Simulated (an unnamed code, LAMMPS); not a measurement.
# A frame of liquid aqueous ZnCl2 from 298 K (333 atoms): geometry optimisation, part 2 of 2

Aim: bring a frame of liquid aqueous ZnCl2 from 298 K (333 atoms) to a nearby minimum of the energy and see what moves.

unnamed code; Kohn-Sham DFT, PBE, PAW (set soft_2), plane waves.

The cell: 109 O, 218 H, 2 Zn and 4 Cl. The network of contacts between molecules at the start is that of the classical potential that made the cell. The functional has no dispersion term. The density was typed from a rule of thumb and may lie off the real one at this temperature. The Brillouin zone is sampled at Γ only, in a cell whose shortest periodic width is 15 Å.

So far. Step 3 (Single point at the start): Neighbours are counted within 1.21 Å (H-O), 2.48 Å (O-Zn).

## Step 4: Relaxation

The atoms are relaxed in the fixed cell, aiming at the force tolerance of the input.

input.yaml reads:

```yaml
crystal:
  lattice:
    - [14.93349, 0.0, 0.0]
    - [0.0, 14.93349, 0.0]
    - [0.0, 0.0, 14.93349]
  atoms:
    [... the 333 atom lines of step 3 ...]
kpoints:
  mp_grid: { grid: [1, 1, 1] }
hamiltonian:
  xc: pbe
scf:
  occupations: { method: fixed }
output:
  forces: true
relax:
  f_tol: 0.03
  max_steps: 139
```

Command:

```sh
dft run input.yaml --threads 4 --pin off --max-ram 8192MiB --backend cpu --events-out ev --progress --plain --runs-dir out
```

Numbers of over 12 decimals in the logs are rounded to 6 here.

Log:

```text
Engine: dft, aarch64-unknown-linux-gnu
Pseudopotentials: kind: paw
Pseudopotential: O, paw, valence charge 6, recommended cutoff 420 eV (normal), O.paw
Pseudopotential: H, paw, valence charge 1, recommended cutoff 420 eV (normal), H.paw
Pseudopotential: Zn, paw, valence charge 12, recommended cutoff 420 eV (normal), Zn.paw
Pseudopotential: Cl, paw, valence charge 7, recommended cutoff 420 eV (normal), Cl.paw
Functional definition: PBE
  parameter kappa = 0.804
  parameter beta = 0.066725
  exchange = pbe_x(kappa = kappa, mu = beta*pi^2/3)
  correlation = pbe_c(beta = beta)
Crystal: 333 atoms, lattice volume = 3330.305 Å³
Basis set: ecut = 420 eV, 65117 PW (Γ), exchange–correlation on 200×200×200 points (8 copies of the dense FFT grid, shifted against one another)
Bands: 795, of which v1, the nominal top of the filled ones, is band 462 counted from 1 (461 counted from 0)
Symmetry: 1 space group operations
Space group: P1 (ITA 1), of the structure as read, at distance tolerance 1.5e-4 Å
k-points: 1
Non-local potential: O, projectors of the file, l = 0: 2, l = 1: 2, l = 2: 1
Non-local potential: H, projectors of the file, l = 0: 2, l = 1: 1
Non-local potential: Zn, projectors of the file, l = 0: 2, l = 1: 2, l = 2: 3, l = 3: 1
Non-local potential: Cl, projectors of the file, l = 0: 2, l = 1: 2, l = 2: 2
PAW form: soft (Blöchl's): semilocal exchange-correlation on the pseudo side does not see the compensation charge
PAW one-centre angular grid: O, 110 points (default); XC on 64 Gauss nodes
PAW one-centre angular grid: H, 110 points (default); XC on 64 Gauss nodes
PAW one-centre angular grid: Zn, 590 points (default); XC on 64 Gauss nodes
PAW one-centre angular grid: Cl, 110 points (default); XC on 64 Gauss nodes
Initial density: superposition of atomic densities (neutral atoms: chi_scale 0, normalization atom), corrected by the library's trained network
Initial wavefunctions: pseudopotential atomic-orbital guess
Functional: x = pbe(κ = 0.804, μ = 0.219515), c = pbe(β = 0.066725)
SCF iter   1: F=—  HF=-76315.507746 eV  |F-HF|=—  |Δ(HF+E_count)|=         —  Δρ=3.03e-3  dr2=4.70e-1  ethr=1.77e-3  ⟨swp⟩=5.0  Hψ=2498  notcnv=0  defer=331
preconditioner: auto → Resta (q_TF=auto, 2.203 Å⁻¹)  ε∞=2.2  [insulator: Δε(μ)=3.350 eV  Ē_g=17.723 eV  n_scr=618 (ndim 8)  ℏωp=19.6 eV  f_vac=0.264  ε∞_Penn≈2.2]
SCF iter   2: F=—  HF=-76315.273307 eV  |F-HF|=—  |Δ(HF+E_count)|=   2.34e-1  Δρ=1.57e-3  dr2=1.14e-1  ethr=5.09e-5  ⟨swp⟩=2.0  Hψ=1043  notcnv=0  defer=331
SCF iter   3: F=—  HF=-76315.200035 eV  |F-HF|=—  |Δ(HF+E_count)|=   7.33e-2  Δρ=7.86e-4  dr2=2.88e-2  ethr=1.24e-5  ⟨swp⟩=3.0  Hψ=895  notcnv=0  defer=144
[...]
relax step  30: F+E_penalty+E_count = -76334.39649944 eV  Δ(F+E_penalty+E_count) = -3.597e-2 eV  max|allowed force component| = 2.440e-1 eV/Å  Δτ_max = 0.1462 Å  (7 SCF iters, dr2 threshold 8.68e-6 eV, accepted)
relax step  35: F+E_penalty+E_count = -76334.65444640 eV  Δ(F+E_penalty+E_count) = -6.448e-2 eV  max|allowed force component| = 3.798e-1 eV/Å  Δτ_max = 0.1926 Å  (6 SCF iters, dr2 threshold 3.21e-5 eV, accepted)
relax step  40: F+E_penalty+E_count = -76334.79704928 eV  Δ(F+E_penalty+E_count) = -2.313e-2 eV  max|allowed force component| = 9.529e-2 eV/Å  Δτ_max = 0.0971 Å  (9 SCF iters, accepted)
relax step  45: F+E_penalty+E_count = -76334.81749407 eV  Δ(F+E_penalty+E_count) = -2.536e-3 eV  max|allowed force component| = 1.042e-1 eV/Å  Δτ_max = 0.0535 Å  (7 SCF iters, dr2 threshold 9.65e-7 eV, accepted)
relax step  50: F+E_penalty+E_count = -76334.82340819 eV  Δ(F+E_penalty+E_count) = -5.328e-7 eV  max|allowed force component| = 1.580e-2 eV/Å  Δτ_max = 0.0000 Å  (3 SCF iters, accepted)
relax step  55: F+E_penalty+E_count = -76334.83273358 eV  Δ(F+E_penalty+E_count) = -4.249e-3 eV  max|allowed force component| = 1.290e-1 eV/Å  Δτ_max = 0.0227 Å  (4 SCF iters, dr2 threshold 1.00e-4 eV, accepted)
relax step  60: F+E_penalty+E_count = -76334.88258914 eV  Δ(F+E_penalty+E_count) = -1.833e-2 eV  max|allowed force component| = 4.062e-2 eV/Å  Δτ_max = 0.1000 Å  (9 SCF iters, accepted)
[...]
Step cancelled. What follows is not a result of the run: it is the report of the last solve that finished, which converged after 9 SCF iterations.
Free energy (F): -76334.882589 eV
Harris-Foulkes:  -76334.882589 eV  (|F-HF|=1.91e-8)
Internal energy: -76334.882589 eV  (E = F + TS)
E sigma→0 (E₀):  -76334.882589 eV
Fermi energy:    -2.260051 eV
--- Per-component energies (eV) ---
  E_band       = -8583.321298
  E_kinetic    = 23008.213124
  E_local      = -78911.540904  (includes V_loc(G=0)·N_el)
  E_nonlocal   = 6979.114263
  E_hartree    = 29268.089503
  E_xc         = -10619.074083
  E_vxc        = -13267.429429  (∫ρ·V_xc dr)
  E_paw        = -23726.222894  (= ΣΔE_a)
  E_vpaw       = -4927.873046  (= ΣTr[D̂ρ^β])
  E_aug_tail   = 0.018871  (compensation charges beyond the density's cutoff)
  E_ewald      = -22333.480469
  E_smearing   = -0.000000  (= −TS)
  E_closure    = -0.000000  (closes the sum)
  Σ components = -76334.882589   (vs F -76334.882589, Δ=0.00e0)
--- Forces (eV/Å), atoms counted from 1 ---
  atom   1  O      0.00246787     0.00171105     0.00015361
  atom   2  H     -0.00175159    -0.00240954    -0.00225389
  atom   3  H     -0.00206880    -0.00167933     0.00079840
  atom   4  O      0.00488650     0.00169395     0.00692706
  atom   5  H     -0.00223558     0.00069605    -0.00458615
  atom   6  H      0.00020075     0.00115973    -0.00211809
  atom   7  O     -0.00331054    -0.00332751    -0.00860146
  atom   8  H     -0.00291692     0.00274185     0.00573750
[...]
atom  13  O     -0.00321942     0.00599056    -0.00080102
  atom  14  H      0.00133100    -0.00064242     0.00445256
[...]
atom 332  Cl    -0.00311056    -0.00175979    -0.00251278
  atom 333  Cl    -0.00108099    -0.00271689    -0.00247988
  max |Σ_I F_I| component: 1.67e-4 eV/Å
End of that report.
Error: SIGTERM received: cancelled by the caller after 1 completed SCF iterations
```

Elapsed: 56 min, on 4 threads of Arm Neoverse V1, shared host; peak memory 5 GiB.

The run stopped at its limit before the end that the input asks for; the steps made so far are sound.

Relaxation path (22 of 60):

| step | energy less that of the first step (eV) | largest force component (eV/Å) |
| --- | --- | --- |
| 1 | 0.0000 | 2.9038 |
| 4 | -13.8790 | 1.1320 |
| 7 | -16.3842 | 1.2260 |
| 9 | -17.3540 | 0.5694 |
| 12 | -17.9536 | 0.2788 |
| 15 | -18.3424 | 0.6298 |
| 18 | -18.6369 | 1.4660 |
| 21 | -18.8440 | 0.3860 |
| 23 | -18.9286 | 0.7482 |
| 26 | -19.0778 | 0.3032 |
| 29 | -19.1746 | 0.1894 |
| 32 | -19.2997 | 0.3872 |
| 35 | -19.4685 | 0.3798 |
| 38 | -19.5880 | 0.1042 |
| 40 | -19.6111 | 0.0953 |
| 43 | -19.6245 | 0.0925 |
| 46 | -19.6346 | 0.0278 |
| 49 | -19.6375 | 0.0160 |
| 52 | -19.6393 | 0.0399 |
| 54 | -19.6426 | 0.3521 |
| 57 | -19.6687 | 0.3146 |
| 60 | -19.6967 | 0.0406 |

Relaxation steps 27, 39, 59 were tried and not accepted.

The atoms that moved most (Å):

| atom | dx | dy | dz | length |
| --- | --- | --- | --- | --- |
| H167 | 0.266 | 2.125 | 0.779 | 2.279 |
| O166 | 0.251 | 1.858 | 1.187 | 2.219 |
| H143 | -1.772 | -0.868 | 0.020 | 1.973 |
| H324 | 0.875 | 0.842 | 1.196 | 1.704 |
| O244 | 0.889 | 1.205 | 0.689 | 1.648 |
| H114 | -1.402 | -0.301 | 0.797 | 1.640 |
| H213 | -1.107 | 0.707 | 0.949 | 1.621 |
| H168 | 0.400 | 1.232 | 0.941 | 1.602 |

The relaxation changed the energy by -59.1 meV/atom, and atoms moved by 0.84 Å r.m.s., 2.3 Å at most.

## Step 5: Structure statistics after relaxation

Bonds before and after, by the cutoffs listed below:

| pair | bonds before | bonds after | mean before (Å) | mean after (Å) | spread before (Å) | spread after (Å) |
| --- | --- | --- | --- | --- | --- | --- |
| H-O | 218 | 218 | 1.000 | 0.992 | 0.000 | 0.010 |
| O-Zn | 12 | 12 | 1.948 | 2.136 | 0.069 | 0.091 |

Density 1.11 g/cm³, 10.00 Å³ an atom.

g(r), total and by pair (bins of 0.2 Å):

| r (Å) | total | H-H | H-O | H-Cl | H-Zn | O-O | O-Cl |
| --- | --- | --- | --- | --- | --- | --- | --- |
| 0.90 | 4.22 | 0.00 | 9.85 | 0.00 | 0.00 | 0.00 | 0.00 |
| 1.10 | 1.14 | 0.00 | 2.65 | 0.00 | 0.00 | 0.00 | 0.00 |
| 1.30 | 0.00 | 0.00 | 0.00 | 0.00 | 0.00 | 0.00 | 0.00 |
| 1.50 | 0.82 | 1.91 | 0.02 | 0.00 | 0.00 | 0.00 | 0.00 |
| 1.70 | 1.17 | 0.53 | 2.19 | 0.00 | 0.00 | 0.00 | 0.00 |
| 1.90 | 0.44 | 0.06 | 0.97 | 0.00 | 0.00 | 0.00 | 0.00 |
| 2.10 | 0.66 | 1.24 | 0.13 | 1.30 | 0.00 | 0.00 | 0.00 |
| 2.30 | 0.91 | 1.88 | 0.04 | 4.71 | 0.00 | 0.00 | 0.00 |
| 2.50 | 0.48 | 1.05 | 0.03 | 1.22 | 0.00 | 0.03 | 0.00 |
| 2.70 | 0.79 | 0.50 | 0.15 | 0.00 | 7.15 | 4.25 | 0.00 |
| 2.90 | 0.71 | 0.47 | 0.75 | 0.00 | 2.67 | 1.50 | 0.00 |
| 3.10 | 1.10 | 0.68 | 1.73 | 0.16 | 0.00 | 0.42 | 1.83 |
| 3.30 | 1.23 | 0.85 | 1.80 | 0.42 | 0.27 | 0.49 | 4.80 |
| 3.50 | 1.06 | 1.06 | 1.20 | 0.88 | 0.00 | 0.71 | 0.49 |
| 3.70 | 1.16 | 1.31 | 1.06 | 2.34 | 0.43 | 0.91 | 0.21 |
| 3.90 | 1.08 | 1.25 | 0.97 | 0.90 | 0.40 | 0.99 | 0.00 |
| 4.10 | 1.05 | 1.10 | 0.97 | 0.44 | 0.53 | 1.23 | 1.26 |
| 4.30 | 1.05 | 1.11 | 0.92 | 1.64 | 0.97 | 1.24 | 0.83 |
| 4.50 | 1.02 | 1.02 | 0.94 | 1.06 | 1.78 | 1.27 | 0.61 |
| 4.70 | 0.99 | 0.93 | 0.98 | 1.25 | 1.67 | 1.21 | 0.97 |
| 4.90 | 0.96 | 0.93 | 0.99 | 1.27 | 1.50 | 0.86 | 1.52 |
| 5.10 | 1.00 | 0.95 | 1.03 | 0.86 | 1.29 | 0.99 | 2.58 |
| 5.30 | 0.98 | 0.95 | 1.07 | 0.81 | 0.86 | 0.86 | 0.76 |
| 5.50 | 0.93 | 0.93 | 0.96 | 0.81 | 1.01 | 0.84 | 1.00 |
| 5.70 | 1.02 | 1.01 | 1.04 | 1.31 | 0.84 | 0.92 | 0.66 |
| 5.90 | 0.97 | 1.04 | 0.94 | 0.84 | 0.60 | 0.84 | 0.60 |
| 6.10 | 0.97 | 1.01 | 0.94 | 0.74 | 0.57 | 0.96 | 0.74 |
| 6.30 | 1.00 | 1.01 | 0.98 | 0.91 | 1.22 | 1.02 | 0.75 |

Bonds by pair of elements; cutoffs follow the first minimum of g(r), held within bounds set by covalent radii, and pairs that aren't listed don't count as bonded:

| pair A-B | cutoff (Å) | bonds | mean length (Å) | spread (Å) | shortest (Å) | B about A | A about B |
| --- | --- | --- | --- | --- | --- | --- | --- |
| H-O | 1.21 | 218 | 0.992 | 0.01 | 0.971 | 1 | 2 |
| O-Zn | 2.5 | 12 | 2.14 | 0.091 | 2.02 | 0.11 | 6 |

How many atoms have how many bonded neighbours:

| element | mean | 0 | 1 | 2 | 3 | 6 |
| --- | --- | --- | --- | --- | --- | --- |
| Cl | 0 | 4 | 0 | 0 | 0 | 0 |
| H | 1 | 0 | 218 | 0 | 0 | 0 |
| O | 2.11 | 0 | 0 | 97 | 12 | 0 |
| Zn | 6 | 0 | 0 | 0 | 0 | 2 |

Bond angles, per cent of each kind in bins of 5°:

| angle (°) | H-O-H | O-Zn-O | H-O-Zn |
| --- | --- | --- | --- |
| 80–85 | 0.0 | 3.3 | 0.0 |
| 85–90 | 0.0 | 36.7 | 0.0 |
| 90–95 | 0.0 | 23.3 | 0.0 |
| 95–100 | 0.0 | 13.3 | 0.0 |
| 100–105 | 36.7 | 3.3 | 4.2 |
| 105–110 | 60.6 | 0.0 | 12.5 |
| 110–115 | 2.8 | 0.0 | 20.8 |
| 115–120 | 0.0 | 0.0 | 25.0 |
| 120–125 | 0.0 | 0.0 | 20.8 |
| 125–130 | 0.0 | 0.0 | 12.5 |
| 130–135 | 0.0 | 0.0 | 4.2 |
| 135–140 | 0.0 | 0.0 | 0.0 |
| 140–145 | 0.0 | 0.0 | 0.0 |
| 145–150 | 0.0 | 0.0 | 0.0 |
| 150–155 | 0.0 | 0.0 | 0.0 |
| 155–160 | 0.0 | 0.0 | 0.0 |
| 160–165 | 0.0 | 0.0 | 0.0 |
| 165–170 | 0.0 | 6.7 | 0.0 |
| 170–175 | 0.0 | 6.7 | 0.0 |
| 175–180 | 0.0 | 6.7 | 0.0 |

Bond angles (no mean is given where the spread exceeds 20°):

| angle | count | mean (°) | spread (°) |
| --- | --- | --- | --- |
| H-O-H | 109 | 106 | 2.2 |
| O-Zn-O | 30 | - | - |
| H-O-Zn | 24 | 118 | 7.1 |

Hydrogen bonds between water molecules (O–O under 3.5 Å, H–O···O angle under 30°):

| hydrogen bonds to other water | molecules |
| --- | --- |
| 0 | 0 |
| 1 | 0 |
| 2 | 15 |
| 3 | 34 |
| 4 | 54 |
| 5 | 6 |

First shells of the ions:

| ion | count | shell | mean number |
| --- | --- | --- | --- |
| Zn | 2 | water O within 2.8 A | 6 |
| Cl | 4 | H within 2.9 A | 6.25 |

Bond length by coordination (bonds to H left out):

| element | coordination | atoms | mean bond length (Å) |
| --- | --- | --- | --- |
| O | 3 | 12 | 2.14 |

Counting bonds as in the table, all H atoms have 1, 89 % of O atoms have 2 and all Zn atoms have 6 bonded neighbours. The H-O-H angle averages 106° with a spread of 2°. The 109 water molecules hold 3.47 hydrogen bonds each to other water on average, with a mean O–O distance of 2.76 Å. Ion shells in this frame: Zn 6.0 (water O within 2.8 Å), Cl 6.2 (H within 2.9 Å).

## Step 6: Outcome

- energy change in the relaxation: -59.15 meV/atom
- r.m.s. displacement: 0.842 Å
- largest displacement: 2.279 Å
- wall time of the 2 DFT runs: 59 min

**Reading.** Relaxation lowers the energy by 59.1 meV/atom and moves atoms by 0.84 Å r.m.s. By the final cutoffs no bond was broken or made. The relaxation stopped at its limit, so this isn't yet a minimum. First to last step the energy falls by 19.697 eV; the largest move, 2.28 Å, is that of H167. The relaxation was not finished: the largest force component stood at 0.041 eV/Å. The O-Zn bonds change most in mean length: from 1.948 Å (spread 0.069) to 2.136 Å (spread 0.091). Counting bonds as in the table, all H atoms have 1, 89 % of O atoms have 2 and all Zn atoms have 6 bonded neighbours. The 109 water molecules hold 3.47 hydrogen bonds each to other water on average, with a mean O–O distance of 2.76 Å.

What to keep in mind: The force components of 0.59 eV/Å r.m.s. come partly from thermal motion and partly from the difference between the classical potential and DFT, above all in bond lengths inside molecules. The network of contacts between molecules at the start is that of the classical potential that made the cell; in DFT atoms moved by 0.84 Å r.m.s. The pressure of a single frame lacks the kinetic term.

[Logs are printed without paths, hosts, clocks, repeated set-up lines and the standing remarks that a program may print on its own settings, such as how far it seeks lower states.]

[Hosts, paths, dates, database ids (printed as entryN), source tags and the programs' standing remarks are cut or masked in the printed files.]
